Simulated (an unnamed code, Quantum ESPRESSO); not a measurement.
## InAs [001], zinc blende: pulling along c

The c axis is held at a set length while the cell relaxes sideways. How do the lateral strain and the stress follow? The strained cell has c along the load; unstrained it is a = 4.3050 Å, b = 4.3050 Å, c = 6.0882 Å, α = 90.00°, β = 90.00°, γ = 90.00°, with 4 atoms.

Calculated with the unnamed code, PBEsol, PAW files of the set soft_1, cutoff 600 eV, Fermi–Dirac smearing 0.02 eV, k-mesh 7×7×5, no spin polarisation, no spin-orbit coupling.

Relaxed positions at 0 %:

```
atom       x       y       z
  In  0.0000  0.0000  0.0000
  In  0.5000  0.5000  0.5000
  As  0.5000  0.0000  0.7500
  As  0.0000  0.5000  0.2500
```

| ε_c (%) | a (Å) | c (Å) | ε_a (%) | σ (GPa, tension positive) |
| --- | --- | --- | --- | --- |
| −3 | 4.3541 | 5.9055 | 1.141 | −1.21 |
| −2 | 4.3378 | 5.9664 | 0.762 | −0.80 |
| −1 | 4.3217 | 6.0273 | 0.389 | −0.37 |
| 0 | 4.3060 | 6.0882 | 0.023 | 0.07 |
| 1 | 4.2902 | 6.1490 | −0.343 | 0.53 |
| 3 | 4.2609 | 6.2708 | −1.024 | 1.56 |

**Question.** Fit both responses and give the free strain and the stress at +2 %, a row left out above.

Least squares with y = y0 + y1 ε + y2 ε² (ε in %) gives ε_a = 0.021 + (−0.3615) ε + (0.0042) ε² and σ = 0.07 + (0.460) ε + (0.012) ε² GPa. The linear terms put the ratio of free to applied strain at −0.362 and the Young modulus at 46 GPa.

At +2 % the free strain comes out as −0.686 %. The run itself gives −0.689 %, so the estimate misses by 0.003 %; the fitted rows themselves lie up to 0.006 % off the law.

The stress comes out as 1.04 GPa. The run itself gives 1.03 GPa, so the estimate misses by 0.01 GPa, a rounding's worth.

Along a cube axis ν = C12/(C11 + C12) and Y = (C11 − C12)(C11 + 2C12)/(C11 + C12), so C11 = Y(1 − ν)/[(1 + ν)(1 − 2ν)] = 78 GPa and C12 = 44 GPa.

The same fit over all rows at other levels or in other programs gives the strain ratio = −0.362 with PBEsol (Quantum ESPRESSO, PseudoDojo) and −0.359 with PBEsol (Quantum ESPRESSO, GBRV).

Measured cost of this study's runs, whether or not they are used above (PBEsol, InAs), on shared hosts:

| program | run | atoms | k-mesh | cutoff | hardware | runs | wall time |
| --- | --- | --- | --- | --- | --- | --- | --- |
| unnamed code | cell relaxation | 2 | 8×8×8 | 600 eV | 4 threads of Arm Neoverse V2 | 1 | 4.7 s |
| unnamed code | cell relaxation | 4 | 7×7×5 | 600 eV | 4 threads of Arm Neoverse V2 | 4 | 14 to 16 s each |
| unnamed code | cell relaxation and bands | 4 | 7×7×5 | 600 eV | 4 threads of Arm Neoverse V2 | 3 | 25 to 28 s each |

[Logs are printed without paths, hosts, clocks, repeated set-up lines and the standing remarks that a program may print on its own settings, such as how far it seeks lower states.]

[This study's Quantum ESPRESSO runs used version 7.5.]
